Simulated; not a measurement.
# Fe/AgBr/Fe: conductance against the thickness of the layer, part 7 of 9

Wanted: T(E), the conductance and its decay constant for Fe/AgBr/Fe. Both electrodes are Fe bcc(001) sqrt2 x sqrt2; the barrier is AgBr rock salt(001) (non-polar). In the first transport cell, after relaxation, the nearest pair of electrode and barrier is Fe–Br at 2.65 Å, along the normal, at the lower face and Fe–Br at 2.65 Å, along the normal, at the upper one. All share a net of side 4.13 Å, which strains the lower electrode by +3.2 % and the barrier by +0.0 %, against typed lattice constants near PBE's. The first steps treat the bulk electrodes alone.

PBE DFT, plane waves, PAW files (the session's first sound run).

So far, conductance of the junction (G₀): step 5 (conductance, atomic planes in the barrier 2, gap between …) 0.115.

### Step 8. Conductance with antiparallel moments, 58 atoms, alignment antiparallel

Level of this step: PBE DFT, plane waves, PAW files; ballistic transmission by layer matching between semi-infinite leads.

The antiparallel state for this cell.

Contents of input.yaml:

```yaml
crystal:
  lattice:
    - [4.13, 0.0, 0.0]
    - [0.0, 4.13, 0.0]
    - [0.0, 0.0, 58.127749437]
  atoms:
    - { symbol: Fe, position: [0.0, 0.0, 0.1204244112], spin: 2.4 }
    - { symbol: Fe, position: [0.5, 0.5, 0.1204244112], spin: 2.4 }
    - { symbol: Fe, position: [0.5, 0.0, 0.1440449929], spin: 2.4 }
    - { symbol: Fe, position: [0.0, 0.5, 0.1440449929], spin: 2.4 }
    - { symbol: Fe, position: [0.0, 0.0, 0.1676655745], spin: 2.4 }
    - { symbol: Fe, position: [0.5, 0.5, 0.1676655745], spin: 2.4 }
    - { symbol: Fe, position: [0.5, 0.0, 0.1912861562], spin: 2.4 }
    - { symbol: Fe, position: [0.0, 0.5, 0.1912861562], spin: 2.4 }
    - { symbol: Fe, position: [0.0, 0.0, 0.2149067378], spin: 2.4 }
    - { symbol: Fe, position: [0.5, 0.5, 0.2149067378], spin: 2.4 }
    - { symbol: Fe, position: [0.5, 0.0, 0.2385273195], spin: 2.4 }
    - { symbol: Fe, position: [0.0, 0.5, 0.2385273195], spin: 2.4 }
    - { symbol: Fe, position: [0.0, 0.0, 0.2621479011], spin: 2.4 }
    - { symbol: Fe, position: [0.5, 0.5, 0.2621479011], spin: 2.4 }
    - { symbol: Fe, position: [0.5, 0.0, 0.2857684828], spin: 2.4 }
    - { symbol: Fe, position: [0.0, 0.5, 0.2857684828], spin: 2.4 }
    - { symbol: Fe, position: [0.0, 0.0, 0.3093890644], spin: 2.4 }
    - { symbol: Fe, position: [0.5, 0.5, 0.3093890644], spin: 2.4 }
    - { symbol: Fe, position: [0.5, 0.0, 0.3330096461], spin: 2.4 }
    - { symbol: Fe, position: [0.0, 0.5, 0.3330096461], spin: 2.4 }
    - { symbol: Fe, position: [0.0, 0.0, 0.3566302278], spin: 2.4 }
    - { symbol: Fe, position: [0.5, 0.5, 0.3566302278], spin: 2.4 }
    - { symbol: Fe, position: [0.5, 0.0, 0.3802508094], spin: 2.4 }
    - { symbol: Fe, position: [0.0, 0.5, 0.3802508094], spin: 2.4 }
    - { symbol: Fe, position: [0.0, 0.0, 0.4040043503], spin: 2.4 }
    - { symbol: Fe, position: [0.5, 0.5, 0.4017201271], spin: 2.4 }
    - { symbol: Br, position: [0.0, 0.0, 0.4496308724] }
    - { symbol: Ag, position: [0.5, 0.5, 0.4479798076] }
    - { symbol: Br, position: [0.5, 0.5, 0.5000000329] }
    - { symbol: Ag, position: [0.0, 0.0, 0.5000000381] }
    - { symbol: Br, position: [0.0, 0.0, 0.5503692177] }
    - { symbol: Ag, position: [0.5, 0.5, 0.5520202481] }
    - { symbol: Fe, position: [0.0, 0.0, 0.5959956662], spin: -2.4 }
    - { symbol: Fe, position: [0.5, 0.5, 0.5982798623], spin: -2.4 }
    - { symbol: Fe, position: [0.5, 0.0, 0.6197491906], spin: -2.4 }
    - { symbol: Fe, position: [0.0, 0.5, 0.6197491906], spin: -2.4 }
    - { symbol: Fe, position: [0.0, 0.0, 0.6433697722], spin: -2.4 }
    - { symbol: Fe, position: [0.5, 0.5, 0.6433697722], spin: -2.4 }
    - { symbol: Fe, position: [0.5, 0.0, 0.6669903539], spin: -2.4 }
    - { symbol: Fe, position: [0.0, 0.5, 0.6669903539], spin: -2.4 }
    - { symbol: Fe, position: [0.0, 0.0, 0.6906109356], spin: -2.4 }
    - { symbol: Fe, position: [0.5, 0.5, 0.6906109356], spin: -2.4 }
    - { symbol: Fe, position: [0.5, 0.0, 0.7142315172], spin: -2.4 }
    - { symbol: Fe, position: [0.0, 0.5, 0.7142315172], spin: -2.4 }
    - { symbol: Fe, position: [0.0, 0.0, 0.7378520989], spin: -2.4 }
    - { symbol: Fe, position: [0.5, 0.5, 0.7378520989], spin: -2.4 }
    - { symbol: Fe, position: [0.5, 0.0, 0.7614726805], spin: -2.4 }
    - { symbol: Fe, position: [0.0, 0.5, 0.7614726805], spin: -2.4 }
    - { symbol: Fe, position: [0.0, 0.0, 0.7850932622], spin: -2.4 }
    - { symbol: Fe, position: [0.5, 0.5, 0.7850932622], spin: -2.4 }
    - { symbol: Fe, position: [0.5, 0.0, 0.8087138438], spin: -2.4 }
    - { symbol: Fe, position: [0.0, 0.5, 0.8087138438], spin: -2.4 }
    - { symbol: Fe, position: [0.0, 0.0, 0.8323344255], spin: -2.4 }
    - { symbol: Fe, position: [0.5, 0.5, 0.8323344255], spin: -2.4 }
    - { symbol: Fe, position: [0.5, 0.0, 0.8559550071], spin: -2.4 }
    - { symbol: Fe, position: [0.0, 0.5, 0.8559550071], spin: -2.4 }
    - { symbol: Fe, position: [0.0, 0.0, 0.8795755888], spin: -2.4 }
    - { symbol: Fe, position: [0.5, 0.5, 0.8795755888], spin: -2.4 }
magnetization:
  spin_polarized: true
kpoints:
  mp_grid: { grid: [8, 8, 1] }
scf:
  occupations: { method: fermi_dirac, width: 0.1 }
  max_iter: 150
hamiltonian:
  xc: pbe
output:
  transmission:
    kmesh: [18, 18]
    e_range: [-0.26, 0.27]
    de: 0.0375
    leads: [[10, 12], [44, 46]]
```

Run with:

```
$ dft run input.yaml --threads 8 --pin off --max-ram 40960MiB --backend cuda --events-out ev --progress --plain --runs-dir out
```

Numbers of over 12 decimals in the logs are rounded to 6 here.

Output:

```text
[...]
Crystal: 58 atoms, lattice volume = 991.479 Å³
Basis set: ecut = 420 eV, 19259 PW (Γ)
Bands: 621, of which v1, the nominal top of the filled ones, is band 455 counted from 1 (454 counted from 0)
Symmetry: 8 space group operations
[...]
k-points: 15 of 64
[...]
Starting moments: Σ|m| = 124.8 μB on 52 of 58 sites
[...]
SCF iter   1: F=—  HF=-264096.074666 eV  |F-HF|=—  |Δ(HF+E_count)|=         —  Δρ=6.43e-2 (↑6.43e-2 ↓6.43e-2)  dr2=2.28e3  dr2_m=1.53e1  M=0.000 μB ∫|m|=125.879 μB  β_m=0.30  ethr=3.10e-3  ⟨swp⟩=6.8  Hψ=77770  notcnv=0  defer=1327
[...]
SCF iter   6: F=—  HF=-264098.814663 eV  |F-HF|=—  |Δ(HF+E_count)|=   3.04e-1  Δρ=4.03e-3 (↑4.03e-3 ↓4.02e-3)  dr2=8.33e0  dr2_m=1.89e-2  M=0.000 μB ∫|m|=130.838 μB  β_m=0.64  ethr=1.42e-3  ⟨swp⟩=2.1  Hψ=25207  notcnv=0  defer=2232
[...]
SCF iter  18: F=—  HF=-264098.496348 eV  |F-HF|=—  |Δ(HF+E_count)|=   1.91e-7  Δρ=2.16e-6 (↑2.16e-6 ↓2.04e-6)  dr2=2.74e-7  dr2_m=2.50e-8  M=-0.000 μB ∫|m|=130.789 μB  β_m=0.56  ethr=1.49e-10  ⟨swp⟩=1.9  Hψ=20083  notcnv=0  defer=2214
SCF iter  19: F=—  HF=-264098.496348 eV  |F-HF|=—  |Δ(HF+E_count)|=   5.17e-8  Δρ=1.29e-6 (↑1.21e-6 ↓1.29e-6)  dr2=3.09e-8  dr2_m=1.02e-8  M=-0.000 μB ∫|m|=130.790 μB  β_m=0.57  ethr=3.01e-11  ⟨swp⟩=2.0  Hψ=25388  notcnv=0  defer=2214
[...]
SCF 1 converged in 20 iterations: F = -264098.496348 eV  dr2 = 9.26e-8
[...]
SCF converged after 20 iterations
[...]
--- Transmission ---
  basis      : 145 plane waves across, 46 finite elements along
  points     : 55, standing for a mesh of 18 x 18
  on the GPU : 55 up, 55 down of these points
[...]
filled         : 18.6 meV over the level at which it is neutral
    channels       : 4.203704e0 up, 1.956790e0 down
[...]
filled         : 15.9 meV over the level at which it is neutral
    channels       : 1.932099e0 up, 4.253086e0 down
[...]
junction   : crystal 0 to crystal 1, 14.55 to 42.20 Å
    transmission   : 4.828427e-2 up, 4.794566e-2 down
[...]
resistance     : 4.6769e-2 Ω µm² beyond half of each lead's own
```

The job ended after 3.2 min (1 × NVIDIA GB200 with 8 threads of Arm Neoverse V2, shared host; peak memory 3 GiB).

Numbers from this step:

| Property | Result |
| --- | --- |
| free energy | -264098.4963 eV |
| transmission at the Fermi level, spin up | 0.04828 |
| transmission at the Fermi level, spin down | 0.04795 |
| junction conductance | 2.10e13 S/m² |
| error estimates by source, in the log's order | 0.4, 18.9, 23.9, 44.8, 9.6 % |
| resistance-area product beyond the leads | 0.04677 Ω um² |

Each spin. Transmission, zone mean against energy, zero at the Fermi level:

```csv
energy (eV),"transmission, up","transmission, down"
-0.260,0.0317,0.0316
-0.223,0.0322,0.0317
-0.185,0.0376,0.0369
-0.147,0.0273,0.0273
-0.110,0.0203,0.0232
-0.072,0.0264,0.0213
-0.035,0.0395,0.0390
0.003,0.0483,0.0479
0.040,0.0554,0.0552
0.077,0.0838,0.0813
0.115,0.0714,0.0719
0.152,0.106,0.0947
0.190,0.0964,0.0946
0.228,0.0972,0.0928
0.265,0.0786,0.0787
```

Each spin. The open channels, zone mean by energy, zero at the Fermi level:

```csv
energy (eV),"lower lead, up","upper lead, up","lower lead, down","upper lead, down"
-0.260,4.62,2.99,3.05,4.62
-0.223,4.67,2.86,2.86,4.65
-0.185,4.54,2.60,2.65,4.68
-0.147,4.64,2.46,2.49,4.51
-0.110,4.44,2.23,2.20,4.46
-0.072,4.32,2.07,2.09,4.33
-0.035,4.29,2.06,2.08,4.34
0.003,4.20,1.93,1.96,4.25
0.040,3.84,1.82,1.85,3.89
0.077,3.59,1.81,1.83,3.64
0.115,3.27,1.71,1.71,3.36
0.152,2.88,1.82,1.77,2.94
0.190,2.68,1.83,1.85,2.69
0.228,2.37,1.94,1.90,2.39
0.265,2.34,2.02,1.98,2.34
```

Transmission over k1 and k2. At 0.0025 eV from the Fermi level, spin up; zeros and values more than six decades under the largest are shown at that floor.

log10 of the mean of each cell. Values, 12 rows by 16 columns:
```
-0.1 -0.2 -0.6 -2.5 -3.9 -3.8 -2.9 -2.5 -2.4 -2.5 -2.9 -3.8 -3.8 -2.4 -0.5 -0.1
-0.7 -0.8 -1.7 -4.1 -4.6 -3.7 -2.9 -2.5 -2.3 -2.5 -3.0 -3.8 -4.5 -4.1 -1.6 -0.8
-3.7 -3.7 -4.2 -5.1 -5.9 -4.0 -2.9 -1.6 -1.7 -1.6 -3.0 -4.1 -5.9 -5.1 -4.2 -3.7
-3.8 -3.8 -3.7 -3.8 -4.1 -4.6 -3.2 -1.6 -1.7 -1.7 -3.3 -4.6 -4.1 -3.8 -3.7 -3.8
-2.5 -2.7 -2.7 -2.6 -1.8 -2.0 -3.1 -3.1 -2.6 -3.1 -3.0 -1.9 -1.9 -2.6 -2.7 -2.6
-2.2 -2.4 -2.4 -2.2 -1.5 -1.7 -2.4 -3.0 -3.4 -2.9 -2.3 -1.6 -1.6 -2.2 -2.4 -2.4
-2.4 -2.5 -2.5 -2.4 -1.5 -1.7 -2.8 -3.3 -2.8 -3.3 -2.7 -1.6 -1.6 -2.4 -2.6 -2.5
-3.1 -3.2 -3.2 -3.1 -3.3 -3.6 -3.4 -2.5 -2.2 -2.5 -3.4 -3.6 -3.3 -3.2 -3.2 -3.2
-3.9 -4.0 -4.5 -5.2 -5.9 -4.2 -3.0 -1.3 -1.5 -1.4 -3.1 -4.3 -5.9 -5.2 -4.5 -3.9
-2.0 -2.3 -3.8 -5.1 -5.1 -3.8 -2.9 -2.4 -2.2 -2.4 -2.9 -3.9 -5.1 -5.1 -3.7 -2.3
-0.2 -0.3 -0.8 -2.7 -4.1 -3.7 -2.9 -2.5 -2.4 -2.5 -2.9 -3.8 -4.0 -2.7 -0.7 -0.2
-0.3 -0.1 -0.4 -2.2 -3.8 -3.8 -2.8 -2.4 -2.2 -2.4 -2.9 -3.8 -3.7 -2.1 -0.3 -0.1
```
Columns: k1 (b1) from -0.5 to 0.444; rows upwards: k2 (b2) from -0.5 to 0.444.

Transmission over k1 and k2. At 0.0025 eV from the Fermi level, spin dn; zeros and values more than six decades under the largest are shown at that floor.

log10 of the mean of each cell. Values, 12 rows by 16 columns:
```
-0.1 -0.2 -0.6 -2.5 -3.9 -3.7 -2.9 -2.5 -2.4 -2.5 -2.9 -3.8 -3.9 -2.4 -0.5 -0.1
-0.7 -0.8 -1.7 -4.2 -4.6 -3.7 -2.9 -2.5 -2.3 -2.5 -3.0 -3.8 -4.5 -4.2 -1.6 -0.8
-3.7 -3.8 -4.3 -5.1 -5.9 -4.0 -2.9 -1.6 -1.7 -1.6 -3.0 -4.1 -5.9 -5.1 -4.2 -3.7
-3.8 -3.8 -3.7 -3.8 -4.1 -4.6 -3.2 -1.6 -1.7 -1.7 -3.3 -4.6 -4.1 -3.8 -3.7 -3.8
-2.5 -2.6 -2.7 -2.6 -1.8 -2.0 -3.1 -3.1 -2.6 -3.1 -3.0 -1.9 -1.9 -2.6 -2.7 -2.6
-2.2 -2.4 -2.4 -2.2 -1.5 -1.7 -2.4 -3.0 -3.4 -2.9 -2.4 -1.6 -1.6 -2.2 -2.4 -2.4
-2.4 -2.5 -2.5 -2.4 -1.5 -1.7 -2.8 -3.3 -2.8 -3.3 -2.8 -1.6 -1.6 -2.4 -2.6 -2.5
-3.1 -3.1 -3.2 -3.1 -3.3 -3.6 -3.4 -2.5 -2.2 -2.5 -3.4 -3.6 -3.3 -3.2 -3.2 -3.1
-3.9 -4.0 -4.5 -5.2 -5.9 -4.2 -3.0 -1.3 -1.5 -1.4 -3.1 -4.3 -5.9 -5.2 -4.5 -3.9
-2.0 -2.3 -3.9 -5.1 -5.1 -3.8 -2.9 -2.4 -2.2 -2.4 -2.9 -3.9 -5.1 -5.1 -3.8 -2.3
-0.2 -0.3 -0.8 -2.8 -4.1 -3.7 -2.9 -2.5 -2.4 -2.5 -2.9 -3.8 -4.0 -2.7 -0.7 -0.2
-0.3 -0.1 -0.4 -2.2 -3.8 -3.8 -2.8 -2.4 -2.2 -2.4 -2.9 -3.8 -3.7 -2.1 -0.3 -0.1
```
Columns: k1 (b1) from -0.5 to 0.444; rows upwards: k2 (b2) from -0.5 to 0.444.

G = 2.1e13 S/m² (1/G = 0.0476 Ω µm²), 0.64 times the parallel value. The largest error estimate is 45 %, from the leads' potential steps. In the worse lead the potential repeats within 73 meV, which the program flags as too much for a lead, so G carries that doubt.

### Step 9. Conductance on a fine mesh, atomic planes in the barrier 4, gap between the electrodes 14.27 Å

System of this step: Fe/AgBr/Fe. The cell holds 60 atoms: 52 Fe, 4 Br and 4 Ag. Its edges and angles: a = 4.130 Å, b = 4.130 Å, c = 61.104 Å, α = 90.0°, β = 90.0°, γ = 90.0°. Regions: left electrode, 26 atoms (26 Fe); barrier, 8 atoms (4 Br and 4 Ag); right electrode, 26 atoms (26 Fe). Vacuum lies along c.

Barrier layers are added or taken out in the middle, and the relaxed faces stay.

Contents of input.yaml:

```yaml
crystal:
  lattice:
    - [4.13, 0.0, 0.0]
    - [0.0, 4.13, 0.0]
    - [0.0, 0.0, 61.1035819784]
  atoms:
    - { symbol: Fe, position: [0.0, 0.0, 0.1145595687], spin: 2.4 }
    - { symbol: Fe, position: [0.5, 0.5, 0.1145595687], spin: 2.4 }
    - { symbol: Fe, position: [0.5, 0.0, 0.137029794], spin: 2.4 }
    - { symbol: Fe, position: [0.0, 0.5, 0.137029794], spin: 2.4 }
    - { symbol: Fe, position: [0.0, 0.0, 0.1595000193], spin: 2.4 }
    - { symbol: Fe, position: [0.5, 0.5, 0.1595000193], spin: 2.4 }
    - { symbol: Fe, position: [0.5, 0.0, 0.1819702446], spin: 2.4 }
    - { symbol: Fe, position: [0.0, 0.5, 0.1819702446], spin: 2.4 }
    - { symbol: Fe, position: [0.0, 0.0, 0.2044404698], spin: 2.4 }
    - { symbol: Fe, position: [0.5, 0.5, 0.2044404698], spin: 2.4 }
    - { symbol: Fe, position: [0.5, 0.0, 0.2269106951], spin: 2.4 }
    - { symbol: Fe, position: [0.0, 0.5, 0.2269106951], spin: 2.4 }
    - { symbol: Fe, position: [0.0, 0.0, 0.2493809204], spin: 2.4 }
    - { symbol: Fe, position: [0.5, 0.5, 0.2493809204], spin: 2.4 }
    - { symbol: Fe, position: [0.5, 0.0, 0.2718511457], spin: 2.4 }
    - { symbol: Fe, position: [0.0, 0.5, 0.2718511457], spin: 2.4 }
    - { symbol: Fe, position: [0.0, 0.0, 0.2943213709], spin: 2.4 }
    - { symbol: Fe, position: [0.5, 0.5, 0.2943213709], spin: 2.4 }
    - { symbol: Fe, position: [0.5, 0.0, 0.3167915962], spin: 2.4 }
    - { symbol: Fe, position: [0.0, 0.5, 0.3167915962], spin: 2.4 }
    - { symbol: Fe, position: [0.0, 0.0, 0.3392618215], spin: 2.4 }
    - { symbol: Fe, position: [0.5, 0.5, 0.3392618215], spin: 2.4 }
    - { symbol: Fe, position: [0.5, 0.0, 0.3617320467], spin: 2.4 }
    - { symbol: Fe, position: [0.0, 0.5, 0.3617320467], spin: 2.4 }
    - { symbol: Fe, position: [0.0, 0.0, 0.3843287559], spin: 2.4 }
    - { symbol: Fe, position: [0.5, 0.5, 0.3821557777], spin: 2.4 }
    - { symbol: Br, position: [0.0, 0.0, 0.4277332006] }
    - { symbol: Ag, position: [0.5, 0.5, 0.4261625451] }
    - { symbol: Br, position: [0.5, 0.5, 0.4756493104] }
    - { symbol: Ag, position: [0.0, 0.0, 0.4756493153] }
    - { symbol: Br, position: [0.0, 0.0, 0.5243507522] }
    - { symbol: Ag, position: [0.5, 0.5, 0.5243507571] }
    - { symbol: Br, position: [0.5, 0.5, 0.572266885] }
    - { symbol: Ag, position: [0.0, 0.0, 0.5738375079] }
    - { symbol: Fe, position: [0.5, 0.5, 0.6156712597], spin: 2.4 }
    - { symbol: Fe, position: [0.0, 0.0, 0.6178442122], spin: 2.4 }
    - { symbol: Fe, position: [0.0, 0.5, 0.6382679533], spin: 2.4 }
    - { symbol: Fe, position: [0.5, 0.0, 0.6382679533], spin: 2.4 }
    - { symbol: Fe, position: [0.5, 0.5, 0.6607381785], spin: 2.4 }
    - { symbol: Fe, position: [0.0, 0.0, 0.6607381785], spin: 2.4 }
    - { symbol: Fe, position: [0.0, 0.5, 0.6832084038], spin: 2.4 }
    - { symbol: Fe, position: [0.5, 0.0, 0.6832084038], spin: 2.4 }
    - { symbol: Fe, position: [0.5, 0.5, 0.7056786291], spin: 2.4 }
    - { symbol: Fe, position: [0.0, 0.0, 0.7056786291], spin: 2.4 }
    - { symbol: Fe, position: [0.0, 0.5, 0.7281488543], spin: 2.4 }
    - { symbol: Fe, position: [0.5, 0.0, 0.7281488543], spin: 2.4 }
    - { symbol: Fe, position: [0.5, 0.5, 0.7506190796], spin: 2.4 }
    - { symbol: Fe, position: [0.0, 0.0, 0.7506190796], spin: 2.4 }
    - { symbol: Fe, position: [0.0, 0.5, 0.7730893049], spin: 2.4 }
    - { symbol: Fe, position: [0.5, 0.0, 0.7730893049], spin: 2.4 }
    - { symbol: Fe, position: [0.5, 0.5, 0.7955595302], spin: 2.4 }
    - { symbol: Fe, position: [0.0, 0.0, 0.7955595302], spin: 2.4 }
    - { symbol: Fe, position: [0.0, 0.5, 0.8180297554], spin: 2.4 }
    - { symbol: Fe, position: [0.5, 0.0, 0.8180297554], spin: 2.4 }
    - { symbol: Fe, position: [0.5, 0.5, 0.8404999807], spin: 2.4 }
    - { symbol: Fe, position: [0.0, 0.0, 0.8404999807], spin: 2.4 }
    - { symbol: Fe, position: [0.0, 0.5, 0.862970206], spin: 2.4 }
    - { symbol: Fe, position: [0.5, 0.0, 0.862970206], spin: 2.4 }
    - { symbol: Fe, position: [0.5, 0.5, 0.8854404313], spin: 2.4 }
    - { symbol: Fe, position: [0.0, 0.0, 0.8854404313], spin: 2.4 }
magnetization:
  spin_polarized: true
kpoints:
  mp_grid: { grid: [8, 8, 1] }
scf:
  occupations: { method: fermi_dirac, width: 0.1 }
  max_iter: 150
hamiltonian:
  xc: pbe
output:
  transmission:
    kmesh: [18, 18]
    e_range: [-0.26, 0.27]
    de: 0.0375
    leads: [[10, 12], [46, 48]]
```

Output:

```text
[...]
Crystal: 60 atoms, lattice volume = 1042.238 Å³
Basis set: ecut = 420 eV, 20285 PW (Γ)
Bands: 637, of which v1, the nominal top of the filled ones, is band 468 counted from 1 (467 counted from 0)
Symmetry: 16 space group operations
[...]
SCF 1 converged in 19 iterations: F = -274472.867583 eV  dr2 = 9.17e-8
[...]
SCF converged after 19 iterations
[...]
--- Transmission ---
  basis      : 145 plane waves across, 53 finite elements along
  points     : 55, standing for a mesh of 18 x 18
[...]
filled         : 18.4 meV over the level at which it is neutral
    channels       : 4.203704e0 up, 1.956790e0 down
[...]
filled         : 15.8 meV over the level at which it is neutral
    channels       : 4.253086e0 up, 1.932099e0 down
[...]
junction   : crystal 0 to crystal 1, 14.55 to 45.18 Å
    transmission   : 2.398211e-2 up, 4.525797e-3 down
[...]
resistance     : 1.5296e-1 Ω µm² beyond half of each lead's own
```

It took 3.1 min on 1 × NVIDIA GB200 with 8 threads; peak memory 2.7 GiB.

Each spin. Transmission, zone mean against energy, zero at the Fermi level:

```csv
energy (eV),"transmission, up","transmission, down"
-0.260,0.0148,0.021
-0.223,0.0154,0.0202
-0.185,0.0160,0.0278
-0.147,0.0162,0.00991
-0.110,0.0191,0.00414
-0.072,0.0203,0.00381
-0.035,0.0204,0.00366
0.003,0.0240,0.00453
0.040,0.0263,0.00498
0.077,0.0264,0.0266
0.115,0.0268,0.0341
0.152,0.0278,0.0447
0.190,0.0277,0.0183
0.228,0.0275,0.0388
0.265,0.0278,0.0166
```

G = 6.5e12 S/m² (1/G = 0.154 Ω µm²), 0.20 times the step before of this kind. The largest error estimate is 52 %, from the leads' potential steps. In the worse lead the potential repeats within 73 meV, which the program flags as too much for a lead, so G carries that doubt.

### Step 10. Comparing the runs

Times are for 1 × NVIDIA GB200 with 8 threads of Arm Neoverse V2, shared host. The runs compared:

```csv
no.,gap between the electrodes (Å),junction conductance (S/m²),resistance-area product beyond the leads (Ω um²),time,memory (GiB)
1,8.32,5.21e13,0.01844,2.7 min,2.7
2,11.29,3.27e13,0.02974,3.2 min,2.6
3,14.27,6.50e12,0.1530,3.1 min,2.7
```

The runs together, line t_junction_0_up. The t_junction_0_up by energy, zero at the Fermi level:

```csv
energy (eV),8.32,11.29,14.27
-0.260,0.119,0.0393,0.0148
-0.223,0.116,0.0397,0.0154
-0.185,0.114,0.0414,0.0160
-0.147,0.113,0.0529,0.0162
-0.110,0.133,0.0535,0.0191
-0.072,0.135,0.0658,0.0203
-0.035,0.128,0.0625,0.0204
0.003,0.150,0.0768,0.0240
0.040,0.150,0.0853,0.0263
0.077,0.152,0.0934,0.0264
0.115,0.158,0.103,0.0268
0.152,0.158,0.111,0.0278
0.190,0.158,0.112,0.0277
0.228,0.162,0.117,0.0275
0.265,0.158,0.124,0.0278
```

[end of part 7 of 9]

[Logs are printed without paths, hosts, clocks, repeated set-up lines and the standing remarks that a program may print on its own settings, such as how far it seeks lower states.]

[Hosts, paths, dates, database ids (printed as entryN), source tags and the programs' standing remarks are cut or masked in the printed files.]
